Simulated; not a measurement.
# Quasiparticle gap of WSSe/WSSe/WSSe (multilayer of trigonal-prismatic sheets)

Aim: the quasiparticle gap of WSSe/WSSe/WSSe (multilayer of trigonal-prismatic sheets), starting from LDA.

Method: LDA, then G0W0 on it, plane waves, PAW.

Report form: the programs' logs are mostly left out.

## Step 1: Starting point

The cell holds 9 atoms: 3 W, 3 S and 3 Se. Cell: a = 3.252 Å, b = 3.252 Å, c = 58.800 Å, α = 90.0°, β = 90.0°, γ = 120.0°. Regions: layer 1 (WSSe), 3 atoms (1 W, 1 S and 1 Se); layer 2 (WSSe), 3 atoms (1 W, 1 S and 1 Se); layer 3 (WSSe), 3 atoms (1 W, 1 S and 1 Se). Vacuum lies along c.

The start is a generated structure, not a measured one. Spin-orbit coupling is left out unless a step names it. The Coulomb interaction is cut off across the vacuum.

## Step 2: Relaxation

A relaxation at this level of theory: leftover forces would pass straight into the levels.

This step: DFT, LDA, plane waves, PAW; PAW set soft_1.

Input file input.yaml:

```yaml
crystal:
  lattice:
    - [3.2525, 0.0, 0.0]
    - [-1.62625, 2.8167476258, 0.0]
    - [0.0, 0.0, 58.8]
  atoms:
    - { symbol: W, position: [0.3333333333, 0.6666666667, 0.3930272109] }
    - { symbol: S, position: [0.6666666667, 0.3333333333, 0.4205782313] }
    - { symbol: Se, position: [0.6666666667, 0.3333333333, 0.3654761905] }
    - { symbol: W, position: [0.6666666667, 0.3333333333, 0.5] }
    - { symbol: S, position: [0.3333333333, 0.6666666667, 0.5275510204] }
    - { symbol: Se, position: [0.3333333333, 0.6666666667, 0.4724489796] }
    - { symbol: W, position: [0.3333333333, 0.6666666667, 0.6069727891] }
    - { symbol: S, position: [0.6666666667, 0.3333333333, 0.6345238095] }
    - { symbol: Se, position: [0.6666666667, 0.3333333333, 0.5794217687] }
  periodic: [true, true, false]
kpoints:
  mp_grid: { grid: [9, 9, 1] }
hamiltonian:
  xc: lda
  pseudopotentials: { kind: paw, paw: { folder: soft_1 }, xc_functional: pbe }
scf:
  occupations: { method: fermi_dirac, width: 0.02 }
relax:
  f_tol: 0.01
  max_steps: 100
  cell: {}
```

Started as:

```bash
$ dft run input.yaml --threads 3 --pin off --max-ram 92160MiB --backend cuda --events-out ev --progress --plain --runs-dir out --devices 1 --max-vram 13GiB
```

Run time: 29 s. Hardware: 1 × NVIDIA H100 80GB HBM3 (shared by 6 runs) with 3 threads of AMD EPYC 7R13 (Zen 3), shared host; peak memory 1.1 GiB.

Step by step:

```tsv
step	energy less that of the first step (eV)	largest force component (eV/Å)	volume (Å³)
1	0.0000	2.5111	538.69
2	-0.2762	1.5048	497.50
3	-0.4786	0.0904	522.85
4	-0.4891	0.1067	516.77
5	-0.4897	0.0042	517.09
6	-0.4896	0.0122	517.19
7	-0.4897	0.0008	517.14
8*	-0.4878	0.0005	517.14
```

Relaxation steps marked * repeat the geometry before them on a plane-wave basis chosen anew for their cell, so energy and pressure can jump there. Relaxation step 6 was tried and not accepted.

Forces are held to the 6 operations that the run works with; a distortion that breaks them can't arise in this run.

```tsv
cell as run	before	after	change
a (Å)	3.252	3.187	-2.0 %
b (Å)	3.252	3.187	-2.0 %
```

The atoms that moved most (Å, along periodic axes as changes of fractional coordinates times the final cell, across vacuum about the mean position):

```tsv
atom	dx	dy	dz	length
W1	0.000	0.000	0.109	0.109
S8	0.000	0.000	-0.088	0.088
Se9	0.000	0.000	-0.076	0.076
W4	0.000	0.000	0.057	0.057
S5	0.000	0.000	-0.033	0.033
Se3	0.000	0.000	0.031	0.031
Se6	0.000	0.000	-0.023	0.023
S2	0.000	0.000	0.018	0.018
```

## Step 3: The LDA band structure

The cheap functional maps the bands first; the places of the edges decide which points the dearer methods must see.

The cell differs from the one that the last finished run ended in (c 58.800 → 54.600 Å).

Input file input.yaml:

```yaml
crystal:
  lattice:
    - [3.1867613034, 0.0, 0.0]
    - [-1.5933806517, 2.7598162445, 0.0]
    - [0.0, 0.0, 54.6]
  atoms:
    - { symbol: W, position: [0.3333333333, 0.6666666667, 0.3873155061] }
    - { symbol: S, position: [0.6666666667, 0.3333333333, 0.415326609] }
    - { symbol: Se, position: [0.6666666667, 0.3333333333, 0.3562229381] }
    - { symbol: W, position: [0.6666666667, 0.3333333333, 0.5015781352] }
    - { symbol: S, position: [0.3333333333, 0.6666666667, 0.5295834703] }
    - { symbol: Se, position: [0.3333333333, 0.6666666667, 0.4704310147] }
    - { symbol: W, position: [0.3333333333, 0.6666666667, 0.6158240096] }
    - { symbol: S, position: [0.6666666667, 0.3333333333, 0.6437770619] }
    - { symbol: Se, position: [0.6666666667, 0.3333333333, 0.5846717375] }
  periodic: [true, true, false]
kpoints:
  mp_grid: { grid: [9, 9, 1] }
  band_path:
    path:
      - [0, 0, 0]
      - [0.5, 0, 0]
      - [0.3333333333333, 0.3333333333333, 0]
      - [0, 0, 0]
    npoints: 10
hamiltonian:
  xc: lda
  pseudopotentials: { kind: paw, paw: { folder: soft_1 }, xc_functional: pbe }
scf:
  occupations: { method: fermi_dirac, width: 0.02 }
  n_extra_bands: 7
output:
  eigenvalues: true
  forces: true
  stress: true
  write_density: true
  write_potential: true
  elf: true
  volumetric_format: npy
```

The job ended after 11 s (1 × NVIDIA H100 80GB HBM3 (shared by 6 runs) with 3 threads; peak memory 1.2 GiB; 14 s of CPU time).

Numbers from this step:

```yaml
filled_bands: 54
gap: 0.4265 eV
valence_top_at: Γ
conduction_bottom_at: k = (0.167, 0.167, 0.000)
least_direct_gap: 0.6831 eV
cell_height: 54.6 Å
thickness_between_outer_atoms: 15.70 Å
ionisation_potential_top_face: 5.900 eV
electron_affinity_top_face: 5.474 eV
```

The gap is indirect, with the least direct gap 0.26 eV higher.

Electronic bands along the path, in eV, zero at the top of the highest nominally filled band:

```tsv
point	band 51	band 52	band 53	band 54	band 55	band 56	band 57	band 58
Γ	-1.34	-1.10	-0.58	0.00	1.74	1.74	2.04	2.04
halfway	-1.84	-1.68	-1.51	-0.98	0.73	1.30	1.40	1.89
M	-1.69	-1.64	-1.04	-1.01	1.51	1.76	2.11	2.38
halfway	-2.28	-1.71	-1.11	-0.48	1.18	1.76	2.09	2.19
K	-2.45	-1.36	-0.77	-0.14	0.54	1.14	1.54	1.75
halfway	-2.05	-1.51	-1.45	-0.83	0.43	1.06	1.37	1.62
Γ	-1.34	-1.10	-0.58	0.00	1.74	1.74	2.04	2.04
```

Electrostatic potential energy in the ca plane at fractional y = 0.333, with atoms of S and Se and W within 0.2 Å of it. With pseudopotentials it is smooth inside the atoms' cores, unlike the true potential.

Values in eV, 5 rows by 16 columns, each cell a mean:
```
 -1  -1  -1  -1  -1  -1 -12 -21 -11 -11 -33  -9  -2  -5 -22 -39
 -1  -1  -1  -1  -1  -2 -15  -7 -13 -15 -45 -19  -1  -3 -33 -49
 -1  -1  -1  -1  -1  -1 -12 -20 -11 -11 -33 -10  -2  -5 -22 -39
 -1  -1  -1  -1  -1  -1  -4  -8 -15 -16  -6  -2  -3 -13  -9 -10
 -1  -1  -1  -1  -1  -1  -3  -7 -15 -16  -6  -2  -3 -13  -8  -9
```
Columns run along c (16.0 Å, from fractional 0.23 to 0.52 of the cell; values clipped at the 3rd and 97th percentile), rows up along a (3.2 Å). Atoms in or near the plane, at fractional coordinates: S at (0.42, 0.67), Se at (0.36, 0.67), W at (0.50, 0.67).

Valence density in the ca plane at fractional y = 0.333, with atoms of S and Se and W within 0.2 Å of it. It is the smooth field of the valence electrons, not physical close to the nuclei.

Values in e/Å³, 5 rows by 16 columns, each cell a mean:
```
 0  0  0  0  0  0  1  3  0  0  1  0  0  0  1  3
 0  0  0  0  0  0  2 21  1  1  1  1  0  0  2  5
 0  0  0  0  0  0  1  3  0  0  1  0  0  0  1  3
 0  0  0  0  0  0  0  0  0  1  0  0  0  0  0  0
 0  0  0  0  0  0  0  0  0  1  0  0  0  0  0  0
```
Columns run along c (16.0 Å, from fractional 0.23 to 0.52 of the cell), rows up along a (3.2 Å). Atoms in or near the plane, at fractional coordinates: S at (0.42, 0.67), Se at (0.36, 0.67), W at (0.50, 0.67).

## Step 4: One-shot GW

Now the one-shot GW correction: screening in the RPA, then the self-energy of the levels asked for. This step takes PAW set soft_1 files.

This step: G0W0 on LDA, plane waves, PAW; PAW set soft_1.

input.yaml, the sections that differ from step 3:

```yaml
kpoints:
  mp_grid: { grid: [9, 9, 1] }
scf:
  occupations: { method: fixed }
  convergence: { dr2_threshold: 1.0e-10 }
gw:
  n_empty_bands: 638
  ecut_chi: 70.0
  qp_bands: [v3, c3]
  qp_kpoints: band_edges
  screening: { model: contour_deformation }
# crystal, hamiltonian: as in step 3
# output: removed
```

It took 2.9 min on 1 × NVIDIA H100 80GB HBM3 (shared by 6 runs) with 3 threads; peak memory 3.7 GiB; 4.9 min of CPU time.

Numbers from this step:

```yaml
bands_summed: 692
plane_waves_in_the_screening_matrix: 627
q_points_in_the_mesh: 81
g0w0_gap_on_the_mesh: 1.036 eV
k_of_the_valence_top: 0, 0, 0
k_of_the_conduction_bottom: 0.1111, 0.2222, 0
starting_gap_on_the_mesh: 0.5160 eV
z_at_the_valence_top: 0.7518
z_at_the_conduction_bottom: 0.7596
least_direct_g0w0_gap_on_the_computed_points: 1.293 eV
```

The gap on the mesh goes from 0.52 eV to 1.04 eV, a correction of +0.52 eV. Between the two edge states, bare exchange in place of the xc potential would open the gap by 4.77 eV, and correlation takes back 4.25 eV. The start differs from the 0.43 eV found before because this mesh misses an edge.

Limits: finite bands, cutoff and mesh; coarse mesh for a sheet; no spin-orbit coupling. v1 is the top filled band, c1 the lowest empty one. Levels before and after the correction, in eV, zero at the valence-band top of each column:

```tsv
	conduction bottom	valence top
Kohn-Sham	0.52	0.00
G0W0	1.04	0.00
```

```tsv
	level	occupation	energy (eV)
Kohn-Sham	Γ v3	2	-1.102
Kohn-Sham	Γ v2	2	-0.580
Kohn-Sham	Γ v1	2	0.000
Kohn-Sham	Γ c1-c2	0	1.737
Kohn-Sham	Γ c3	0	2.040
Kohn-Sham	(0.111 0.222 0) v3	2	-1.650
Kohn-Sham	(0.111 0.222 0) v2	2	-1.482
Kohn-Sham	(0.111 0.222 0) v1	2	-0.888
Kohn-Sham	(0.111 0.222 0) c1	0	0.516
Kohn-Sham	(0.111 0.222 0) c2	0	1.156
Kohn-Sham	(0.111 0.222 0) c3	0	1.365
G0W0	Γ v3	2	-1.241
G0W0	Γ v2	2	-0.631
G0W0	Γ v1	2	0.000
G0W0	Γ c1-c2	0	2.345
G0W0	Γ c3	0	2.620
G0W0	(0.111 0.222 0) v3	2	-1.870
G0W0	(0.111 0.222 0) v2	2	-1.576
G0W0	(0.111 0.222 0) v1	2	-0.970
G0W0	(0.111 0.222 0) c1	0	1.036
G0W0	(0.111 0.222 0) c2	0	1.707
G0W0	(0.111 0.222 0) c3	0	1.990
```

How the two edges are built up, in eV (the quasiparticle level is the starting level plus Σx plus Σc less Vxc):

```tsv
run	edge	start	Σx	Σc	Vxc	Z	QP
G0W0	valence top	-4.94	-18.98	0.71	-18.46	0.75	-4.75
G0W0	conduction bottom	-4.43	-13.31	-3.54	-17.56	0.76	-3.72
```

The mesh misses an edge: the LDA gap is 0.52 eV on it and 0.43 eV over path and its own mesh together. Taking the shift of +0.52 eV as rigid gives 0.95 eV for the zone.

## Step 5: Spin-orbit coupling

Spin-orbit coupling can split or shift the edges; a non-collinear run measures by how much.

This step: DFT, LDA with spin-orbit coupling, plane waves, PAW; PAW set soft_1.

Edit input.yaml of step 4 so:

```diff
@@ -18,13 +18,25 @@
   mp_grid: { grid: [9, 9, 1] }
+  band_path:
+    path:
+      - [0.0, 0.0, 0.0]
+      - [0.5, 0.0, 0.0]
+      - [0.3333333333, 0.3333333333, 0.0]
+      - [0.1666666667, 0.1666666667, 0.0]
+    npoints: 1
 hamiltonian:
   xc: lda
-  pseudopotentials: { kind: paw, paw: { folder: soft_1 }, xc_functional: pbe }
+  pseudopotentials: { kind: paw_fr, paw: { folder: soft_1 }, xc_functional: pbe }
 scf:
-  occupations: { method: fixed }
-  convergence: { dr2_threshold: 1.0e-10 }
-gw:
-  n_empty_bands: 638
-  ecut_chi: 70.0
-  qp_bands: [v3, c3]
-  qp_kpoints: band_edges
-  screening: { model: contour_deformation }
+  occupations: { method: fermi_dirac, width: 0.02 }
+  n_extra_bands: 14
+magnetization:
+  noncollinear: true
+  spin_orbit: true
+output:
+  eigenvalues: true
+  forces: true
+  stress: true
+  write_density: true
+  write_potential: true
+  elf: true
+  volumetric_format: npy
```

The job ended after 18 s (1 × NVIDIA H100 80GB HBM3 (shared by 6 runs) with 3 threads; peak memory 1.7 GiB).

Numbers from this step:

```yaml
gap: 0.2661 eV
valence_top_at: K
conduction_bottom_at: k = (0.167, 0.167, 0.000)
least_direct_gap: 0.4172 eV
cell_height: 54.6 Å
thickness_between_outer_atoms: 15.70 Å
ionisation_potential_top_face: 5.825 eV
electron_affinity_top_face: 5.559 eV
```

The gap stands −0.16 eV against LDA, and the valence top moves to (0.333, 0.333, 0.000).

With spin-orbit coupling the LDA gap goes from 0.427 eV to 0.266 eV, a change of −0.160 eV, read at the same corners and edge points and on the mesh. Added to the G0W0 gap, 0.947 eV (1.036 eV on the mesh, less 0.089 eV for edges off it), it gives 0.786 eV.

## Step 6: Results

| Quantity | Value |
| --- | --- |
| LDA gap | 0.43 eV, indirect |
| G0W0 gap on the mesh | 1.04 eV, from k = Γ to k = (0.111, 0.222, 0.000) |
| G0W0 gap over the zone (rigid shift) | 0.95 eV |
| with the spin-orbit change | 0.79 eV |
| GW settings | 9×9×1 mesh, 638 empty bands, screening to 70 eV, PAW set soft_1 files |
| known limits | not at the basis limit; coarse mesh for a sheet |

What this shows: G0W0 changes the gap by +0.52 eV, from 0.52 eV to 1.04 eV on the mesh: the valence edge shifts by +0.19 eV and the conduction edge by +0.71 eV on the run's own scale; in a sheet such absolute shifts are far from their band limit. Z is 0.75 and 0.76 at the edges, as usual for well-defined quasiparticles. The GW step took 2.9 min, about 16 times the 11 s of the LDA step. The run is at finite bands, cutoff and mesh; with a second rung (309 bands and 38 eV gave 0.99 eV, 692 bands and 70 eV 1.04 eV), a line in one over the bands estimates the limit at 1.08 eV on this mesh. The coupling also moves a band edge to another k point, so its change of the gap does not carry over to G0W0 exactly. The mesh in the plane is coarse for a sheet; gap and any exciton binding can still move on denser ones.

[Paths, hosts, dates, memory and timing lines, banners, echoed tables and standing remarks are left out of the program output.]

[Logs are printed without paths, hosts, clocks, repeated set-up lines and the standing remarks that a program may print on its own settings, such as how far it seeks lower states.]

[Runs of the session that timed out or met a known fault of the program may be left out.]

[Cells called generated may have been cut or substituted from an entry of the Crystallography Open Database or the Materials Project.]

[Hosts, paths, dates, database ids (printed as entryN), source tags and the programs' standing remarks are cut or masked in the printed files.]
